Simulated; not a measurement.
# C on Nb(110): change of the work function, part 2 of 5

How does C on the hollow site change the work function of Nb(110) as the layer fills?

Plane-wave DFT, LDA, built-in PAW (the session's first sound run).

So far, work function, upper face (eV): step 2 (the clean slab) 4.69.

## 3. The covered slab, k-mesh 4×4×1, coverage 0.111 ML

System of this step: Nb36C (C/Nb(110)). The cell holds 37 atoms: 36 Nb and 1 C. Its edges and angles: a = 8.574 Å, b = 8.574 Å, c = 26.548 Å, α = 90.0°, β = 90.0°, γ = 70.5°. Vacuum lies along c.

The clean slab as it ended is repeated in the plane and the adsorbate is set on one face; the cell's size fixes the coverage, and the k-mesh shrinks with it to keep the sampling density about even. Adsorbate and upper layers relax, since the dipole depends on the height.

File input.yaml:

```yaml
crystal:
  lattice:
    - [7.0003571337, -4.95, 0.0]
    - [7.0003571337, 4.95, 0.0]
    - [0.0, 0.0, 26.5480746552]
  atoms:
    - { symbol: Nb, position: [0.0, 0.0, 0.3390076349] }
    - { symbol: Nb, position: [0.1666666667, 0.1666666667, 0.4269029874] }
    - { symbol: Nb, position: [0.0, 0.0, 0.5124621674] }
    - { symbol: Nb, position: [0.1666666667, 0.1666666667, 0.5931674883] }
    - { symbol: Nb, position: [0.0, 0.3333333333, 0.3390076349] }
    - { symbol: Nb, position: [0.1666666667, 0.5, 0.4269029874] }
    - { symbol: Nb, position: [0.0, 0.3333333333, 0.5124621674] }
    - { symbol: Nb, position: [0.1666666667, 0.5, 0.5931674883] }
    - { symbol: Nb, position: [0.0, 0.6666666667, 0.3390076349] }
    - { symbol: Nb, position: [0.1666666667, 0.8333333333, 0.4269029874] }
    - { symbol: Nb, position: [0.0, 0.6666666667, 0.5124621674] }
    - { symbol: Nb, position: [0.1666666667, 0.8333333333, 0.5931674883] }
    - { symbol: Nb, position: [0.3333333333, 0.0, 0.3390076349] }
    - { symbol: Nb, position: [0.5, 0.1666666667, 0.4269029874] }
    - { symbol: Nb, position: [0.3333333333, 0.0, 0.5124621674] }
    - { symbol: Nb, position: [0.5, 0.1666666667, 0.5931674883] }
    - { symbol: Nb, position: [0.3333333333, 0.3333333333, 0.3390076349] }
    - { symbol: Nb, position: [0.5, 0.5, 0.4269029874] }
    - { symbol: Nb, position: [0.3333333333, 0.3333333333, 0.5124621674] }
    - { symbol: Nb, position: [0.5, 0.5, 0.5931674883] }
    - { symbol: Nb, position: [0.3333333333, 0.6666666667, 0.3390076349] }
    - { symbol: Nb, position: [0.5, 0.8333333333, 0.4269029874] }
    - { symbol: Nb, position: [0.3333333333, 0.6666666667, 0.5124621674] }
    - { symbol: Nb, position: [0.5, 0.8333333333, 0.5931674883] }
    - { symbol: Nb, position: [0.6666666667, 0.0, 0.3390076349] }
    - { symbol: Nb, position: [0.8333333333, 0.1666666667, 0.4269029874] }
    - { symbol: Nb, position: [0.6666666667, 0.0, 0.5124621674] }
    - { symbol: Nb, position: [0.8333333333, 0.1666666667, 0.5931674883] }
    - { symbol: Nb, position: [0.6666666667, 0.3333333333, 0.3390076349] }
    - { symbol: Nb, position: [0.8333333333, 0.5, 0.4269029874] }
    - { symbol: Nb, position: [0.6666666667, 0.3333333333, 0.5124621674] }
    - { symbol: Nb, position: [0.8333333333, 0.5, 0.5931674883] }
    - { symbol: Nb, position: [0.6666666667, 0.6666666667, 0.3390076349] }
    - { symbol: Nb, position: [0.8333333333, 0.8333333333, 0.4269029874] }
    - { symbol: Nb, position: [0.6666666667, 0.6666666667, 0.5124621674] }
    - { symbol: Nb, position: [0.8333333333, 0.8333333333, 0.5931674883] }
    - { symbol: C, position: [0.28, 0.28, 0.6609923651] }
kpoints:
  mp_grid: { grid: [4, 4, 1] }
hamiltonian:
  xc: lda
scf:
  occupations: { method: fermi_dirac, width: 0.1 }
  convergence: { dr2_threshold: 1.0e-08 }
efield:
  axis: 3
  dipole_correction: true
  ramp_position: 0.97
  ramp_width: 0.06
relax:
  f_tol: 0.02
  max_steps: 60
  constraints:
    - { sites: [0, 1, 4, 5, 8, 9, 12, 13, 16, 17, 20, 21, 24, 25, 28, 29, 32, 33] }
output:
  bader: true
  write_potential: true
  write_density: true
  volumetric_format: npy
```

Command:

```console
$ dft run input.yaml --threads 4 --pin off --max-ram 12288MiB --backend cpu --events-out ev --progress --plain --runs-dir out
```

Numbers of over 12 decimals in the logs are rounded to 6 here.

The log of the run:

```text
[...]
Crystal: 37 atoms, lattice volume = 1839.875 Å³
Basis set: ecut = 420 eV, 36047 PW (Γ)
Bands: 284, of which v1, the nominal top of the filled ones, is band 236 counted from 1 (235 counted from 0)
Symmetry: 2 space group operations
[...]
k-points: 7 of 16 (time reversal used)
[...]
SCF iter   1: F=—  HF=-160153.311526 eV  |F-HF|=—  |Δ(HF+E_count)|=         —  Δρ=1.04e-2  dr2=2.87e1  ethr=1.77e-3  p=-0.175 e·Å  D=-1.72e-2 V/Å  ΔV_dip=0.46 eV  dr2_dipole=2.14e-1  V_vac-E_F(+/−)=5.65/5.19 eV  ⟨swp⟩=11.4  Hψ=10327  notcnv=0  defer=2
[...]
SCF iter   9: F=-160152.363631 eV  HF=-160152.363631 eV  |F-HF|=3.67e-9  |Δ(HF+E_count)|=   6.43e-8  Δρ=5.61e-7  dr2=7.39e-9  ethr=2.12e-12  p=-0.176 e·Å  D=-1.73e-2 V/Å  ΔV_dip=0.46 eV  dr2_dipole=1.62e-10  V_vac-E_F(+/−)=5.24/4.78 eV  ⟨swp⟩=11.0  Hψ=14363  notcnv=0
SCF 1 converged in 9 iterations: F = -160152.363631 eV  dr2 = 7.39e-9
[...]
relax step   1: F+E_penalty+E_count = -160152.36363060 eV  Δ(F+E_penalty+E_count) = +0.000e0 eV  max|allowed force component| = 4.808e0 eV/Å  Δτ_max = 0.0000 Å  (9 SCF iters, accepted)
[...]
SCF iter   9: F=-160153.746377 eV  HF=-160153.746377 eV  |F-HF|=6.90e-9  |Δ(HF+E_count)|=   7.12e-8  Δρ=4.01e-7  dr2=3.82e-9  ethr=2.12e-12  p=-0.127 e·Å  D=-1.25e-2 V/Å  ΔV_dip=0.33 eV  dr2_dipole=1.70e-11  V_vac-E_F(+/−)=5.12/4.79 eV  ⟨swp⟩=10.6  Hψ=14377  notcnv=0
SCF 2 converged in 9 iterations: F = -160153.746377 eV  dr2 = 3.82e-9
[...]
relax step   2: F+E_penalty+E_count = -160153.74637716 eV  Δ(F+E_penalty+E_count) = -1.383e0 eV  max|allowed force component| = 4.331e0 eV/Å  Δτ_max = 0.1949 Å  (9 SCF iters, accepted)
[...]
SCF iter   9: F=-160154.668330 eV  HF=-160154.668330 eV  |F-HF|=3.35e-9  |Δ(HF+E_count)|=   4.35e-8  Δρ=2.80e-7  dr2=1.91e-9  ethr=2.12e-12  p=-0.074 e·Å  D=-7.27e-3 V/Å  ΔV_dip=0.19 eV  dr2_dipole=8.02e-11  V_vac-E_F(+/−)=4.98/4.79 eV  ⟨swp⟩=10.0  Hψ=13634  notcnv=0
SCF 3 converged in 9 iterations: F = -160154.668330 eV  dr2 = 1.91e-9
relax step   3: F+E_penalty+E_count = -160154.66832962 eV  Δ(F+E_penalty+E_count) = -9.220e-1 eV  max|allowed force component| = 2.294e0 eV/Å  Δτ_max = 0.1950 Å  (9 SCF iters, accepted)
[... from here on, the SCF cycles and remarks between the steps are left out ...]
relax step   4: F+E_penalty+E_count = -160155.05905740 eV  Δ(F+E_penalty+E_count) = -3.907e-1 eV  max|allowed force component| = 6.545e-1 eV/Å  Δτ_max = 0.1948 Å  (9 SCF iters, accepted)
relax step   5: F+E_penalty+E_count = -160155.20725193 eV  Δ(F+E_penalty+E_count) = -1.482e-1 eV  max|allowed force component| = 2.146e-1 eV/Å  Δτ_max = 0.1982 Å  (9 SCF iters, accepted)
relax step   6: F+E_penalty+E_count = -160155.29993783 eV  Δ(F+E_penalty+E_count) = -9.269e-2 eV  max|allowed force component| = 2.637e-1 eV/Å  Δτ_max = 0.2000 Å  (9 SCF iters, accepted)
relax step   7: F+E_penalty+E_count = -160155.40139645 eV  Δ(F+E_penalty+E_count) = -1.015e-1 eV  max|allowed force component| = 5.834e-1 eV/Å  Δτ_max = 0.1505 Å  (9 SCF iters, accepted)
relax step   8: F+E_penalty+E_count = -160155.66568627 eV  Δ(F+E_penalty+E_count) = -2.643e-1 eV  max|allowed force component| = 9.317e-1 eV/Å  Δτ_max = 0.1935 Å  (9 SCF iters, accepted)
relax step   9: F+E_penalty+E_count = -160156.01010254 eV  Δ(F+E_penalty+E_count) = -3.444e-1 eV  max|allowed force component| = 9.265e-1 eV/Å  Δτ_max = 0.1997 Å  (9 SCF iters, accepted)
relax step  10: F+E_penalty+E_count = -160156.23623160 eV  Δ(F+E_penalty+E_count) = -2.261e-1 eV  max|allowed force component| = 4.537e-1 eV/Å  Δτ_max = 0.1915 Å  (10 SCF iters, accepted)
relax step  11: F+E_penalty+E_count = -160156.28649277 eV  Δ(F+E_penalty+E_count) = -5.026e-2 eV  max|allowed force component| = 2.537e-1 eV/Å  Δτ_max = 0.0759 Å  (9 SCF iters, accepted)
relax step  12: F+E_penalty+E_count = -160156.28984721 eV  Δ(F+E_penalty+E_count) = -3.354e-3 eV  max|allowed force component| = 1.063e-1 eV/Å  Δτ_max = 0.0368 Å  (8 SCF iters, accepted)
relax step  13: F+E_penalty+E_count = -160156.29331639 eV  Δ(F+E_penalty+E_count) = -3.469e-3 eV  max|allowed force component| = 2.481e-2 eV/Å  Δτ_max = 0.0236 Å  (8 SCF iters, accepted)
SCF iter   1: F=—  HF=-160156.294877 eV  |F-HF|=—  |Δ(HF+E_count)|=         —  Δρ=1.99e-4  dr2=1.11e-3  ethr=3.76e-6  p=0.025 e·Å  D=2.47e-3 V/Å  ΔV_dip=-0.07 eV  dr2_dipole=3.53e-5  V_vac-E_F(+/−)=4.72/4.79 eV  ⟨swp⟩=2.0  Hψ=3057  notcnv=0
[...]
SCF iter   7: F=-160156.293676 eV  HF=-160156.293676 eV  |F-HF|=9.60e-10  |Δ(HF+E_count)|=   4.95e-9  Δρ=1.75e-7  dr2=8.42e-10  ethr=2.12e-12  p=0.025 e·Å  D=2.49e-3 V/Å  ΔV_dip=-0.07 eV  dr2_dipole=4.29e-11  V_vac-E_F(+/−)=4.72/4.78 eV  ⟨swp⟩=9.1  Hψ=12837  notcnv=0
SCF 14 converged in 7 iterations: F = -160156.293676 eV  dr2 = 8.42e-10
relax step  14: F+E_penalty+E_count = -160156.29367626 eV  Δ(F+E_penalty+E_count) = -3.599e-4 eV  max|allowed force component| = 2.830e-3 eV/Å  Δτ_max = 0.0059 Å  (7 SCF iters, accepted)
NSCF: frozen V_eff on 7 k-points
[...]
SCF converged after 7 iterations
Free energy (F): -160156.293676 eV
[...]
Internal energy: -160154.822767 eV  (E = F + TS)
E sigma→0 (E₀):  -160155.558222 eV
Entropy (-TS):   -1.470909 eV (-39.754 meV/atom)
Fermi energy:    3.286936 eV
Dipole field:    D = 0.002496 V/Å  (p = 0.025378 e·Å, saw-weighted, corrected)
Work function:   Φ+ = 4.7187 eV   Φ− = 4.7850 eV
[...]
--- Forces (eV/Å), atoms counted from 1 ---
  atom   1  Nb     0.01082161     0.00000000     0.77525670
  atom   2  Nb     0.18588199     0.00000000    -0.72100058
  atom   3  Nb    -0.00248870     0.00000000     0.00145626
  atom   4  Nb     0.00015995     0.00000000     0.00019158
  atom   5  Nb    -0.02248716    -0.01649430     0.76701113
  atom   6  Nb    -0.00002566     0.01282562    -0.78769933
  atom   7  Nb     0.00048952    -0.00085163    -0.00033521
  atom   8  Nb    -0.00124234    -0.00097370     0.00141504
  atom   9  Nb     0.00004877    -0.10046107     0.77253882
  atom  10  Nb     0.08245030     0.03384399    -0.77020317
  atom  11  Nb     0.00060046     0.00179288     0.00103933
  atom  12  Nb     0.00264079     0.00003738    -0.00029716
  atom  13  Nb    -0.02248716     0.01649430     0.76701113
  atom  14  Nb    -0.00002566    -0.01282562    -0.78769933
  atom  15  Nb     0.00048952     0.00085163    -0.00033521
  atom  16  Nb    -0.00124234     0.00097370     0.00141504
  atom  17  Nb    -0.00001718    -0.00000000     0.77315352
  atom  18  Nb    -0.18567218    -0.00000000    -0.72037786
  atom  19  Nb    -0.00259938    -0.00000000     0.00100916
  atom  20  Nb     0.00142011    -0.00000000    -0.00130309
  atom  21  Nb     0.02246952    -0.01654795     0.76700046
  atom  22  Nb    -0.08318018    -0.03409635    -0.76961859
  atom  23  Nb     0.00057142     0.00016542    -0.00063220
  atom  24  Nb    -0.00223511    -0.00030920     0.00011691
  atom  25  Nb     0.00004877     0.10046107     0.77253882
  atom  26  Nb     0.08245030    -0.03384399    -0.77020317
  atom  27  Nb     0.00060046    -0.00179288     0.00103933
  atom  28  Nb     0.00264079    -0.00003738    -0.00029716
  atom  29  Nb     0.02246952     0.01654795     0.76700046
  atom  30  Nb    -0.08318018     0.03409635    -0.76961859
  atom  31  Nb     0.00057142    -0.00016542    -0.00063220
  atom  32  Nb    -0.00223511     0.00030920     0.00011691
  atom  33  Nb    -0.01083116    -0.00000000     0.77537696
  atom  34  Nb    -0.00046592    -0.00000000    -0.84279301
  atom  35  Nb     0.00196765    -0.00000000    -0.00283045
  atom  36  Nb     0.00210777     0.00000000     0.00053758
  atom  37  C     -0.00048441    -0.00000000     0.00007012
  max |Σ_I F_I| component: 5.81e-4 eV/Å
--- Band table (eV; the first three rows and the last of 7) ---
  k-point 0: bands = [... 232 lower, 3.3564, 3.4340, 3.4536, 3.4816, 3.5065, 3.5161, 3.6171, 3.6198, ... 44 higher]
  k-point 1: bands = [... 232 lower, 3.2132, 3.2498, 3.2803, 3.3342, 3.3484, 3.3601, 3.4213, 3.5168, ... 44 higher]
  k-point 2: bands = [... 232 lower, 3.0926, 3.1241, 3.1752, 3.2305, 3.3019, 3.3073, 3.4262, 3.4816, ... 44 higher]
  k-point 6: bands = [... 232 lower, 3.0896, 3.1055, 3.1090, 3.1336, 3.1576, 3.2040, 3.2047, 3.2391, ... 44 higher]
--- Relaxed structure (14 steps of the walk, 14 accepted, 0 SCFs on fresh bases) ---
  F+E_penalty+E_count = -160156.29367626 eV   max|allowed force component| = 2.830e-3 eV/Å
  atoms:
    - { symbol: Nb, position: [0.0, 0.0, 0.339008] }
    - { symbol: Nb, position: [0.166667, 0.166667, 0.426903] }
    - { symbol: Nb, position: [0.00281833, 0.00281833, 0.512933] }
    - { symbol: Nb, position: [0.177049, 0.177049, 0.593370] }
    - { symbol: Nb, position: [0.0, 0.333333, 0.339008] }
    - { symbol: Nb, position: [0.1666666667, 0.500000, 0.426903] }
    - { symbol: Nb, position: [-0.000167482, 0.335427, 0.512232] }
    - { symbol: Nb, position: [0.128342, 0.538350, 0.597407] }
    - { symbol: Nb, position: [0.0, 0.666667, 0.339008] }
    - { symbol: Nb, position: [0.166667, 0.833333, 0.426903] }
    - { symbol: Nb, position: [-0.00526918, 0.671915, 0.510319] }
    - { symbol: Nb, position: [0.169977, 0.840873, 0.594521] }
    - { symbol: Nb, position: [0.333333, 0.0, 0.339008] }
    - { symbol: Nb, position: [0.500000, 0.1666666667, 0.426903] }
    - { symbol: Nb, position: [0.335427, -0.000167482, 0.512232] }
    - { symbol: Nb, position: [0.538350, 0.128342, 0.597407] }
    - { symbol: Nb, position: [0.333333, 0.333333, 0.339008] }
    - { symbol: Nb, position: [0.5, 0.5, 0.426903] }
    - { symbol: Nb, position: [0.333349, 0.333349, 0.514812] }
    - { symbol: Nb, position: [0.489609, 0.489609, 0.593388] }
    - { symbol: Nb, position: [0.3333333333, 0.666667, 0.339008] }
    - { symbol: Nb, position: [0.5, 0.833333, 0.426903] }
    - { symbol: Nb, position: [0.331234, 0.666813, 0.512237] }
    - { symbol: Nb, position: [0.496618, 0.825812, 0.594522] }
    - { symbol: Nb, position: [0.666667, 0.0, 0.339008] }
    - { symbol: Nb, position: [0.833333, 0.166667, 0.426903] }
    - { symbol: Nb, position: [0.671915, -0.00526918, 0.510319] }
    - { symbol: Nb, position: [0.840873, 0.169977, 0.594521] }
    - { symbol: Nb, position: [0.666667, 0.3333333333, 0.339008] }
    - { symbol: Nb, position: [0.833333, 0.5, 0.426903] }
    - { symbol: Nb, position: [0.666813, 0.331234, 0.512237] }
    - { symbol: Nb, position: [0.825812, 0.496618, 0.594522] }
    - { symbol: Nb, position: [0.666667, 0.666667, 0.339008] }
    - { symbol: Nb, position: [0.8333333333, 0.8333333333, 0.426903] }
    - { symbol: Nb, position: [0.663828, 0.663828, 0.512952] }
    - { symbol: Nb, position: [0.833293, 0.833293, 0.593048] }
    - { symbol: C, position: [0.333332, 0.333332, 0.603407] }
--- Bader charges: 37 sites ---
  site symbol  charge [e]  shift [e]
     0     Nb     -0.0799     0.0000
     1     Nb      0.0809     0.0000
     2     Nb      0.0507     0.0000
     3     Nb      0.3476     0.0003
     4     Nb     -0.0771     0.0000
     5     Nb      0.0675     0.0000
     6     Nb      0.0752     0.0000
     7     Nb      0.3567     0.0000
     8     Nb     -0.0763     0.0000
     9     Nb      0.0798     0.0000
    10     Nb      0.0334     0.0001
    11     Nb     -0.1369     0.0000
    12     Nb     -0.0771     0.0000
    13     Nb      0.0674     0.0000
    14     Nb      0.0752     0.0000
    15     Nb      0.3567     0.0000
    16     Nb     -0.0782     0.0000
    17     Nb      0.0809     0.0000
    18     Nb      0.3297     0.0003
    19     Nb      0.3476     0.0003
    20     Nb     -0.0771     0.0000
    21     Nb      0.0798     0.0000
    22     Nb      0.0753     0.0000
    23     Nb     -0.1369     0.0000
    24     Nb     -0.0763     0.0000
    25     Nb      0.0798     0.0000
    26     Nb      0.0334     0.0001
    27     Nb     -0.1369     0.0000
    28     Nb     -0.0770     0.0000
    29     Nb      0.0798     0.0000
    30     Nb      0.0753     0.0000
    31     Nb     -0.1369     0.0000
    32     Nb     -0.0799     0.0000
    33     Nb      0.0768     0.0000
    34     Nb      0.0507     0.0000
    35     Nb     -0.0849     0.0000
    36      C     -1.5687     0.0005
  estimated error of the sums over rays = 8.0e-4 e
```

The job ended after 37 min (4 threads of Arm Neoverse V1, shared host; peak memory 9.2 GiB; 2.5 h of CPU time).

Step by step:

| step | energy less that of the first step (eV) | largest force component (eV/Å) |
| --- | --- | --- |
| 1 | 0.0000 | 4.8078 |
| 2 | -1.3827 | 4.3311 |
| 3 | -2.3047 | 2.2943 |
| 4 | -2.6954 | 0.6545 |
| 5 | -2.8436 | 0.2146 |
| 6 | -2.9363 | 0.2637 |
| 7 | -3.0378 | 0.5834 |
| 8 | -3.3021 | 0.9317 |
| 9 | -3.6465 | 0.9265 |
| 10 | -3.8726 | 0.4537 |
| 11 | -3.9229 | 0.2537 |
| 12 | -3.9262 | 0.1063 |
| 13 | -3.9297 | 0.0248 |
| 14 | -3.9300 | 0.0028 |

Forces are held to the 2 operations that the run works with; a distortion that breaks them can't arise in this run.

The atoms that moved most (Å):

| atom | dx | dy | dz | length |
| --- | --- | --- | --- | --- |
| C37 | 0.747 | 0.000 | -1.529 | 1.701 |
| Nb8 | 0.000 | 0.380 | 0.113 | 0.396 |
| Nb16 | 0.000 | -0.380 | 0.113 | 0.396 |
| Nb20 | -0.145 | 0.000 | 0.006 | 0.146 |
| Nb4 | 0.145 | 0.000 | 0.005 | 0.145 |
| Nb24 | -0.076 | -0.020 | 0.036 | 0.087 |
| Nb32 | -0.076 | 0.020 | 0.036 | 0.087 |
| Nb28 | 0.076 | -0.021 | 0.036 | 0.087 |

Final coordinates:

```xyz
37
Lattice="7.0004 -4.9500 0.0000 7.0004 4.9500 0.0000 0.0000 0.0000 26.5481" Properties=species:S:1:pos:R:3
Nb    0.0000    0.0000    9.0000
Nb    2.3335    0.0000   11.3335
Nb    0.0395    0.0000   13.6174
Nb    2.4788    0.0000   15.7528
Nb    2.3335    1.6500    9.0000
Nb    4.6669    1.6500   11.3335
Nb    2.3469    1.6612   13.5988
Nb    4.6671    2.0295   15.8600
Nb    4.6669    3.3000    9.0000
Nb    7.0004    3.3000   11.3335
Nb    4.6668    3.3521   13.5480
Nb    7.0763    3.3209   15.7834
Nb    2.3335   -1.6500    9.0000
Nb    4.6669   -1.6500   11.3335
Nb    2.3469   -1.6612   13.5988
Nb    4.6671   -2.0295   15.8600
Nb    4.6669    0.0000    9.0000
Nb    7.0004    0.0000   11.3335
Nb    4.6671    0.0000   13.6673
Nb    6.8549    0.0000   15.7533
Nb    7.0004    1.6500    9.0000
Nb    9.3338    1.6500   11.3335
Nb    6.9867    1.6611   13.5989
Nb    9.2575    1.6295   15.7834
Nb    4.6669   -3.3000    9.0000
Nb    7.0004   -3.3000   11.3335
Nb    4.6668   -3.3521   13.5480
Nb    7.0763   -3.3209   15.7834
Nb    7.0004   -1.6500    9.0000
Nb    9.3338   -1.6500   11.3335
Nb    6.9867   -1.6611   13.5989
Nb    9.2575   -1.6295   15.7834
Nb    9.3338    0.0000    9.0000
Nb   11.6673    0.0000   11.3335
Nb    9.2941    0.0000   13.6179
Nb   11.6667    0.0000   15.7443
C     4.6669    0.0000   16.0193
```

Numbers from this step:

```
energy at zero smearing        : -160155.5582 eV
work function, upper face      : 4.719 eV
work function, lower face      : 4.785 eV
dipole along the normal        : 0.02538 e·Å
step between the vacuum levels : -0.06626 eV
```

Running mean over 2.333 Å of the planar mean; the ramp of the sawtooth is left out. Table of electron's electrostatic potential energy less the Fermi level by z:

| z (Å) | electron's electrostatic potential energy less the Fermi level (eV) |
| --- | --- |
| 3.5 | 4.78 |
| 4.0 | 4.78 |
| 4.5 | 4.78 |
| 5.0 | 4.77 |
| 5.5 | 4.73 |
| 6.0 | 4.60 |
| 6.5 | 4.21 |
| 7.0 | 3.05 |
| 7.5 | -0.288 |
| 8.0 | -5.66 |
| 8.5 | -9.68 |
| 9.0 | -10.9 |
| 9.5 | -10.9 |
| 10.0 | -10.8 |
| 10.5 | -10.7 |
| 11.0 | -10.8 |
| 11.5 | -10.9 |
| 12.0 | -11.3 |
| 12.5 | -11.5 |
| 13.0 | -11.2 |
| 13.5 | -11.0 |
| 14.0 | -11.4 |
| 14.5 | -12.3 |
| 15.0 | -12.4 |
| 15.5 | -11.8 |
| 16.0 | -11.1 |
| 16.5 | -8.72 |
| 17.0 | -3.60 |
| 17.5 | 1.39 |
| 18.0 | 3.69 |
| 18.5 | 4.38 |
| 19.0 | 4.61 |
| 19.5 | 4.69 |
| 20.0 | 4.71 |
| 20.5 | 4.72 |
| 21.0 | 4.72 |
| 21.5 | 4.72 |
| 22.0 | 4.72 |
| 22.5 | 4.72 |
| 23.0 | 4.72 |

The relaxation took 14 steps and lowered the energy by 3.9 eV; the largest force on the free atoms ends at 0.0028 eV/Å.

The covered face has 4.72 eV, +0.03 eV against the clean one; the bare back face has moved by -0.00 eV, a measure of how thin the slab is. The added atoms end 0.2 Å over the highest substrate atom on average, so this is no overlayer any more.

(Part 2 of 5 ends here.)

[Logs are printed without paths, hosts, clocks, repeated set-up lines and the standing remarks that a program may print on its own settings, such as how far it seeks lower states.]

[Hosts, paths, dates, database ids (printed as entryN), source tags and the programs' standing remarks are cut or masked in the printed files.]

[Maps of the electrostatic potential energy from the program leave out the sawtooth potential of an applied field or a dipole correction, so their vacuum need not be flat; planar profiles and work functions include it.]
